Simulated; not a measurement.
# Band gap of PtSe2/PtSe2 (1T bilayer) from density functionals to GW

What gap does each level of theory give for PtSe2/PtSe2 (1T bilayer), and in what time?

Program: an electronic-structure code. Level of theory: density functionals, hybrids and G0W0, plane waves, PAW. Results are calculated unless marked as measured.

### Step 1. Starting point

The cell holds 6 atoms: 2 Pt and 4 Se. Cell: a = 3.710 Å, b = 3.710 Å, c = 39.600 Å, α = 90.0°, β = 90.0°, γ = 120.0°. Regions: layer 1 (PtSe2), 3 atoms (1 Pt and 2 Se); layer 2 (PtSe2), 3 atoms (1 Pt and 2 Se). Vacuum lies along c.

The structure was relaxed with PBE-D3(BJ). The runs that relaxed it are not among those shown. Spin-orbit coupling is left out unless a step names it. The default PAW set here is soft_2. Its files were made with PBE. The Coulomb interaction is cut off across the vacuum.

### Step 2. PBE on the 6×6×1 mesh

Levels along a band path and on the mesh show where this functional puts the band edges.

This step: DFT, PBE, plane waves, PAW.

input.yaml

```yaml
crystal:
  lattice:
    - [3.7095733006, 0.0, 0.0]
    - [-1.8547866503, 3.2125847155, 0.0]
    - [0.0, 0.0, 39.6]
  atoms:
    - { symbol: Pt, position: [0.0, 0.0, 0.429850082] }
    - { symbol: Se, position: [0.3333333333, 0.6666666667, 0.4631258126] }
    - { symbol: Se, position: [0.6666666667, 0.3333333333, 0.3963541962] }
    - { symbol: Pt, position: [0.3333333333, 0.6666666667, 0.570149918] }
    - { symbol: Se, position: [0.6666666667, 0.3333333333, 0.6036458038] }
    - { symbol: Se, position: [0.0, 0.0, 0.5368741874] }
  periodic: [true, true, false]
kpoints:
  mp_grid: { grid: [6, 6, 1] }
  band_path:
    path:
      - [0, 0, 0]
      - [0.5, 0, 0]
      - [0.3333333333333, 0.3333333333333, 0]
      - [0, 0, 0]
    npoints: 10
hamiltonian:
  xc: pbe
scf:
  occupations: { method: fermi_dirac, width: 0.02 }
  n_extra_bands: 6
output:
  eigenvalues: true
  write_density: true
  write_potential: true
  elf: true
  volumetric_format: npy
```

The run is started by

```console
$ dft run input.yaml --threads 8 --pin off --max-ram 17510MiB --backend cpu --events-out ev --progress --plain --runs-dir out
```

Numbers of over 12 decimals in the logs are rounded to 6 here.

What it wrote:

```text
scf.n_extra_bands = 6 over 50 filled bands (N_el = 100.0): the run solves 56 bands
Engine: dft, aarch64-unknown-linux-gnu
Pseudopotentials: kind: paw
Pseudopotential: Pt, paw, valence charge 18, recommended cutoff 420 eV (normal), Pt.paw
Pseudopotential: Se, paw, valence charge 16, recommended cutoff 420 eV (normal), Se.paw
Functional definition: PBE
  parameter kappa = 0.804
  parameter beta = 0.066725
  exchange = pbe_x(kappa = kappa, mu = beta*pi^2/3)
  correlation = pbe_c(beta = beta)
Crystal: 6 atoms, lattice volume = 471.926 Å³
Basis set: ecut = 420 eV, 9289 PW (Γ)
Bands: 56, of which v1, the nominal top of the filled ones, is band 50 counted from 1 (49 counted from 0)
Symmetry: 12 space group operations
Space group: P-3m1 (ITA 164), of the structure as read, at distance tolerance 7.8e-5 Å
k-points: 7 of 36
Non-local potential: Pt, projectors of the file, l = 0: 3, l = 1: 2, l = 2: 2, l = 3: 1
Non-local potential: Se, projectors of the file, l = 0: 2, l = 1: 2, l = 2: 3, l = 3: 1
PAW form: soft (Blöchl's): semilocal exchange-correlation on the pseudo side does not see the compensation charge
PAW one-centre angular grid: Pt, 590 points (default); XC on 64 Gauss nodes
PAW one-centre angular grid: Se, 590 points (default); XC on 64 Gauss nodes
Initial density: superposition of atomic densities (neutral atoms: chi_scale 0, normalization atom), corrected by the library's trained network
Initial wavefunctions: pseudopotential atomic-orbital guess
Functional: x = pbe(κ = 0.804, μ = 0.219515), c = pbe(β = 0.066725)
SCF iter   1: F=—  HF=-46924.651921 eV  |F-HF|=—  |Δ(HF+E_count)|=         —  Δρ=1.71e-3  dr2=3.52e-2  ethr=1.77e-3  ⟨swp⟩=13.1  Hψ=2152  notcnv=0
preconditioner: auto → Resta (q_TF=auto, 2.107 Å⁻¹)  ε∞=3.0  [insulator: Δε(μ)=0.966 eV  Ē_g=7.990 eV  σ=0.020 eV  W_gap=1.00  n_scr=80 (ndim 8)  ℏωp=11.3 eV  f_vac=0.710  D(μ)=0.00/eV (n_scr^D=0)  ε∞_Penn≈3.0  vacuum switching on, ρ_ref=4.6e-3 e/Å³]
SCF iter   2: F=—  HF=-46924.642371 eV  |F-HF|=—  |Δ(HF+E_count)|=   9.55e-3  Δρ=1.41e-3  dr2=5.37e-2  ethr=3.52e-5  ⟨swp⟩=4.1  Hψ=1052  notcnv=0  defer=12
SCF iter   3: F=—  HF=-46924.638412 eV  |F-HF|=—  |Δ(HF+E_count)|=   3.96e-3  Δρ=5.33e-4  dr2=3.81e-3  ethr=3.52e-5  ⟨swp⟩=3.1  Hψ=532  notcnv=0  defer=12
SCF iter   4: F=—  HF=-46924.638607 eV  |F-HF|=—  |Δ(HF+E_count)|=   1.95e-4  Δρ=3.83e-4  dr2=9.72e-4  ethr=3.81e-6  ⟨swp⟩=3.0  Hψ=651  notcnv=0  defer=12
SCF iter   5: F=—  HF=-46924.638617 eV  |F-HF|=—  |Δ(HF+E_count)|=   9.52e-6  Δρ=7.25e-5  dr2=2.58e-5  ethr=9.72e-7  ⟨swp⟩=3.0  Hψ=595  notcnv=0  defer=12
SCF iter   6: F=—  HF=-46924.638736 eV  |F-HF|=—  |Δ(HF+E_count)|=   1.19e-4  Δρ=2.79e-5  dr2=5.05e-6  ethr=2.58e-8  ⟨swp⟩=3.7  Hψ=913  notcnv=0  defer=12
SCF iter   7: F=—  HF=-46924.638744 eV  |F-HF|=—  |Δ(HF+E_count)|=   7.55e-6  Δρ=7.96e-6  dr2=4.42e-7  ethr=5.05e-9  ⟨swp⟩=2.9  Hψ=624  notcnv=0  defer=12
SCF iter   8: F=-46924.638745 eV  HF=-46924.638745 eV  |F-HF|=1.29e-7  |Δ(HF+E_count)|=   8.14e-7  Δρ=2.79e-6  dr2=3.42e-8  ethr=1.00e-10  ⟨swp⟩=14.3  Hψ=1538  notcnv=0
SCF 1 converged in 8 iterations: F = -46924.638745 eV  dr2 = 3.42e-8
[...]
NSCF: frozen V_eff on 31 k-points
WARN: The output density's exchange-correlation potential varies sharply where the density is thin. Do not read a vacuum level from v_tot or v_xc, or from such a field of the output density. On a cell that repeats whose density bears no net charge and no dipole along the vacuum's axis use v_es (v_loc + v_h of the components); under efield.dipole_correction with no amplitude use v_es + v_field, which holds any externa [...]
SCF converged after 8 iterations
Free energy (F): -46924.638745 eV
Harris-Foulkes:  -46924.638745 eV  (|F-HF|=1.29e-7)
Internal energy: -46924.638745 eV  (E = F + TS)
E sigma→0 (E₀):  -46924.638745 eV
Fermi energy:    -4.746281 eV
--- Per-component energies (eV) ---
  E_band       = -3696.376784
  E_kinetic    = 1747.537286
  E_local      = -503256.219017  (includes V_loc(G=0)·N_el)
  E_nonlocal   = -1981.784931
  E_hartree    = 250249.048293
  E_xc         = -940.142641
  E_vxc        = -998.055788  (∫ρ·V_xc dr)
  E_paw        = -26555.395308  (= ΣΔE_a)
  E_vpaw       = 294.068598  (= ΣTr[D̂ρ^β])
  E_aug_tail   = -0.001962  (compensation charges beyond the density's cutoff)
  E_ewald      = 233812.319536
  E_smearing   = -0.000000  (= −TS)
  E_closure    = 0.000000  (closes the sum)
  Σ components = -46924.638745   (vs F -46924.638745, Δ=0.00e0)
--- Band table (eV; the first three rows and the last of 7) ---
  k-point 0: bands = [... 46 lower, -5.7700, -5.6292, -5.6292, -5.5022, -2.7943, -2.7943, -2.6659, -2.6659, ... 2 higher]
  k-point 1: bands = [... 46 lower, -5.8695, -5.8481, -5.6824, -5.2336, -4.0925, -3.7960, -3.1546, -2.9414, ... 2 higher]
  k-point 2: bands = [... 46 lower, -6.6058, -6.4919, -6.4482, -6.0836, -4.1517, -3.4432, -3.2568, -2.9452, ... 2 higher]
  k-point 6: bands = [... 46 lower, -6.7213, -6.6177, -6.6167, -6.6167, -4.2793, -3.9179, -3.9179, -3.5480, ... 2 higher]
```

Run time: 3.8 s. Hardware: 8 threads of Arm Neoverse V2, shared host; peak memory 1.4 GiB.

Numbers from this step:

```
filled bands                    : 50
gap                             : 0.6602 eV
valence top at                  : k = (0.067, 0.067, 0.000)
conduction bottom at            : k = (0.250, 0.000, 0.000)
least direct gap                : 1.104 eV
cell height                     : 39.6 Å
thickness between outer atoms   : 8.209 Å
ionisation potential (top face) : 5.137 eV
electron affinity (top face)    : 4.477 eV
```

Over mesh and path the gap is 0.660 eV, from k = (0.067, 0.067, 0.000) to k = (0.250, 0.000, 0.000). The least direct gap found is 1.104 eV, at k = (0.200, 0.000, 0.000). On the 6×6×1 mesh alone the same run gives 0.954 eV, so that mesh misses an edge of PBE: 0.954 − 0.660 = +0.294 eV. The program's warnings for this run: xc potential rough in thin density.

### Step 3. PBE+SOC on the 6×6×1 mesh

This run has two-component orbitals with spin-orbit coupling.

This step: DFT, PBE with spin-orbit coupling, plane waves, PAW.

input.yaml, the sections that differ from step 2:

```yaml
kpoints:
  mp_grid: { grid: [6, 6, 1] }
  band_path:
    path:
      - [0.0, 0.0, 0.0]
      - [0.5, 0.0, 0.0]
      - [0.3333333333, 0.3333333333, 0.0]
      - [0.0666666667, 0.0666666667, 0.0]
      - [0.25, 0.0, 0.0]
      - [0.2, 0.0, 0.0]
    npoints: 1
scf:
  occupations: { method: fermi_dirac, width: 0.02 }
  n_extra_bands: 12
magnetization:
  noncollinear: true
  spin_orbit: true
output:
  eigenvalues: true
# crystal, hamiltonian: as in step 2
```

What it wrote:

```text
[...]
non-collinear run that drives no moment, with spin-orbit: no starting moment large enough to seed its density (crystal.atoms[].spin), no starting occupations that ask for one, no magnetisation constraint and no magnetic field, so the semilocal B_xc is pinned to zero
Crystal: 6 atoms, lattice volume = 471.926 Å³
Basis set: ecut = 420 eV, 9289 PW (Γ)
Bands: 112, of which v1, the nominal top of the filled ones, is band 100 counted from 1 (99 counted from 0)
Symmetry: 12 space group operations + 12 with time reversal
[...]
k-points: 7 of 36
Projection manifold: j_resolved (fully-relativistic pseudo-atomic orbitals)
[...]
SCF iter   1: F=—  HF=-46996.166625 eV  |F-HF|=—  |Δ(HF+E_count)|=         —  Δρ=4.29e-2  dr2=9.25e0  dr2_m=0.00e0 (ungated)  ethr=3.10e-3  |M|=0.00e0 ∫|m|=0.00e0 μB  |m|>n=0.0e0 m-floor=0.0e0 τ_xc=0.0e0  β_m=0.30  ⟨swp⟩=14.7  Hψ=2552  notcnv=0
[...]
site 1: m = (+0.0000, +0.0000, +0.0000) μB, |m| = 0.0000 μB  (R = 1.04 Å)
  site 2: m = (+0.0000, +0.0000, +0.0000) μB, |m| = 0.0000 μB  (R = 1.04 Å)
  site 3: m = (+0.0000, +0.0000, +0.0000) μB, |m| = 0.0000 μB  (R = 1.04 Å)
  site 4: m = (+0.0000, +0.0000, +0.0000) μB, |m| = 0.0000 μB  (R = 1.04 Å)
  site 5: m = (+0.0000, +0.0000, +0.0000) μB, |m| = 0.0000 μB  (R = 1.04 Å)
Free energy (F): -46994.517684 eV
[...]
Internal energy: -46994.517684 eV  (E = F + TS)
E sigma→0 (E₀):  -46994.517684 eV
Fermi energy:    -4.710144 eV
[...]
--- Band table (eV; the first three rows and the last of 7) ---
  k-point 0: bands = [... 96 lower, -5.4268, -5.4268, -5.3988, -5.3988, -2.8146, -2.8146, -2.7776, -2.7776, ... 8 higher]
  k-point 1: bands = [... 96 lower, -5.5998, -5.5998, -5.1760, -5.1760, -4.0848, -4.0848, -3.7940, -3.7940, ... 8 higher]
  k-point 2: bands = [... 96 lower, -6.2817, -6.2817, -5.9813, -5.9813, -4.1260, -4.1260, -3.4354, -3.4354, ... 8 higher]
  k-point 6: bands = [... 96 lower, -6.5406, -6.5406, -6.5153, -6.5153, -4.2642, -4.2642, -3.9112, -3.9112, ... 8 higher]
[key lines of the parts left out:]
SCF converged after 10 iterations
Magnetization: |M| = 0.0000 μB,  M = (+0.0000, +0.0000, +0.0000) μB
```

It took 26 s on 8 threads; peak memory 4 GiB.

This step gave:

| Property | Result |
| --- | --- |
| gap | 0.6424 eV |
| valence top at | k = (0.067, 0.067, 0.000) |
| conduction bottom at | k = (0.250, 0.000, 0.000) |
| least direct gap | 1.035 eV |
| cell height | 39.6 Å |
| thickness between outer atoms | 8.209 Å |
| ionisation potential (top face) | 5.091 eV |
| electron affinity (top face) | 4.448 eV |

Over mesh and listed points the gap is 0.642 eV, from k = (0.067, 0.067, 0.000) to k = (0.250, 0.000, 0.000). The least direct gap found is 1.035 eV, at k = (0.200, 0.000, 0.000). On the 6×6×1 mesh alone the same run gives 0.912 eV, so that mesh misses an edge of PBE+SOC: 0.912 − 0.642 = +0.270 eV. PBE+SOC against PBE: 0.642 − 0.660 = −0.018 eV, with the same mesh, set of files (read in its fully relativistic form for the spin-orbit run) and cutoff, and both edges at the same k points. The spin-orbit run sees mesh and listed points alone, so its gap is an upper bound: the coupling can move an edge off these points, and the change over the zone, its sign included where it is small, is not known.

### Step 4. HSE06 on the 6×6×1 mesh

HSE06 mixes in a quarter of exact exchange at short range.

This step: DFT, HSE06, plane waves, PAW.

Changes to input.yaml since step 3:

```diff
@@ -25,9 +25,6 @@
 hamiltonian:
-  xc: pbe
+  xc: hse06
 scf:
-  occupations: { method: fermi_dirac, width: 0.02 }
-  n_extra_bands: 12
-magnetization:
-  noncollinear: true
-  spin_orbit: true
+  occupations: { method: fixed }
+  n_extra_bands: 6
 output:
```

What it wrote:

```text
[...]
davidson cushion auto → on  (no smearing: the cushion is to keep the highest requested band from converging to the state above it; pin scf.eigensolver.cushion to override)
Crystal: 6 atoms, lattice volume = 471.926 Å³
Basis set: ecut = 420 eV, 9289 PW (Γ)
Bands: 56, of which v1, the nominal top of the filled ones, is band 50 counted from 1 (49 counted from 0)
Symmetry: 12 space group operations
[...]
k-points: 7 of 36
[...]
k-point 0: bands = [... 46 lower, -6.2366, -6.0809, -6.0809, -5.8916, -2.6156, -2.6156, -2.4744, -2.4744, ... 2 higher]
  k-point 1: bands = [... 46 lower, -6.4692, -6.4130, -6.2294, -5.7075, -4.0026, -3.6916, -2.9733, -2.7366, ... 2 higher]
  k-point 2: bands = [... 46 lower, -7.3281, -7.1856, -7.1462, -6.7116, -4.0359, -3.2798, -3.0680, -2.7183, ... 2 higher]
  k-point 6: bands = [... 46 lower, -7.6806, -7.5616, -7.5306, -7.5306, -4.1620, -3.7523, -3.7523, -3.3379, ... 2 higher]
  the weakly bound empty levels are not read free of the cell's end (exact_exchange)
[key lines of the parts left out:]
Free energy (F): -46935.131562 eV
Fermi energy:    -5.707467 eV
```

It took 2.1 min on 8 threads; peak memory 8.4 GiB; 15 min of CPU time.

Numbers from this step:

```
gap                             : 1.192 eV
valence top at                  : k = (0.067, 0.067, 0.000)
conduction bottom at            : k = (0.250, 0.000, 0.000)
least direct gap                : 1.680 eV
ionisation potential (top face) : 5.582 eV
electron affinity (top face)    : 4.390 eV
exact-exchange fraction         : 0.25
```

Over mesh and listed points the gap is 1.192 eV, from k = (0.067, 0.067, 0.000) to k = (0.250, 0.000, 0.000). The least direct gap found is 1.680 eV, at k = (0.200, 0.000, 0.000). On the 6×6×1 mesh alone the same run gives 1.545 eV, so that mesh misses an edge of HSE06: 1.545 − 1.192 = +0.353 eV. HSE06 against PBE: 1.192 − 0.660 = +0.532 eV, with the same mesh, files and cutoff, and both edges at the same k points.

### Step 5. G0W0@PBE, 6×6×1 mesh, 696 empty bands, screening to 75 eV

G0W0 replaces the xc potential by a self-energy built once from the orbitals of the start. Levels are corrected in the window of bands that the input names, at points of the mesh.

This step: G0W0 on PBE, plane waves, PAW.

Changes to input.yaml since step 4:

```diff
@@ -15,17 +15,12 @@
   mp_grid: { grid: [6, 6, 1] }
-  band_path:
-    path:
-      - [0.0, 0.0, 0.0]
-      - [0.5, 0.0, 0.0]
-      - [0.3333333333, 0.3333333333, 0.0]
-      - [0.0666666667, 0.0666666667, 0.0]
-      - [0.25, 0.0, 0.0]
-      - [0.2, 0.0, 0.0]
-    npoints: 1
 hamiltonian:
-  xc: hse06
+  xc: pbe
 scf:
   occupations: { method: fixed }
-  n_extra_bands: 6
-output:
-  eigenvalues: true
+  convergence: { dr2_threshold: 1.0e-10 }
+gw:
+  n_empty_bands: 696
+  ecut_chi: 75.0
+  qp_bands: [v2, c2]
+  qp_kpoints: band_edges
+  screening: { model: contour_deformation }
```

What it wrote:

```text
[...]
Crystal: 6 atoms, lattice volume = 471.926 Å³
Basis set: ecut = 420 eV, 9289 PW (Γ)
Bands: 60, of which v1, the nominal top of the filled ones, is band 50 counted from 1 (49 counted from 0)
Symmetry: 12 space group operations
[...]
k-points: 7 of 36
[...]
1    52     -3.7960   -16.2310    -2.6606   -19.2883  0.7169    -3.3918    -3.3993  root
[...]
6    49     -6.6167   -24.8686     3.3633   -21.2628  0.6925    -6.8621    -6.8592  root
     6    50     -6.6167   -24.8686     3.3633   -21.2628  0.6925    -6.8621    -6.8592  root
     6    51     -4.2793   -15.3493    -2.8136   -18.5247  0.7215    -3.9125    -3.9174  root
     6    52     -3.9179   -15.9310    -2.9813   -19.3376  0.7123    -3.4843    -3.4926  root
[key lines of the parts left out:]
SCF converged after 10 iterations
Free energy (F): -46924.638745 eV
Fermi energy:    -5.233655 eV
```

Elapsed: 5.7 min, on 8 threads; peak memory 11 GiB.

This step gave:

```
bands summed                                    : 746
plane waves in the screening matrix             : 745
G0W0 gap over the corrected points              : 1.510 eV
k of the valence top                            : 0, 0.1667, 0
k of the conduction bottom                      : 0.3333, 0.3333, 0
starting gap on the mesh                        : 0.9544 eV
Z at the valence top                            : 0.7179
Z at the conduction bottom                      : 0.7215
least direct G0W0 gap over the corrected points : 1.715 eV
```

Over 6 of 7 irreducible mesh points the G0W0 gap is 1.510 eV, from k = (0.000, 0.167, 0.000) to k = (0.333, 0.333, 0.000). The PBE gap of this run on the mesh is 0.954 eV. The two states that bound the G0W0 gap lie that far apart at the start, so the correction of the gap is 1.510 − 0.954 = +0.556 eV.

(Continued in part 2 of 2.)

[Paths, hosts, dates, memory and timing lines, banners, echoed tables and standing remarks are left out of the program output.]

[Logs are printed without paths, hosts, clocks, repeated set-up lines and the standing remarks that a program may print on its own settings, such as how far it seeks lower states.]

[Runs of the session that timed out or met a known fault of the program may be left out.]

[Cells called generated may have been cut or substituted from an entry of the Crystallography Open Database or the Materials Project.]

[Hosts, paths, dates, database ids (printed as entryN), source tags and the programs' standing remarks are cut or masked in the printed files.]
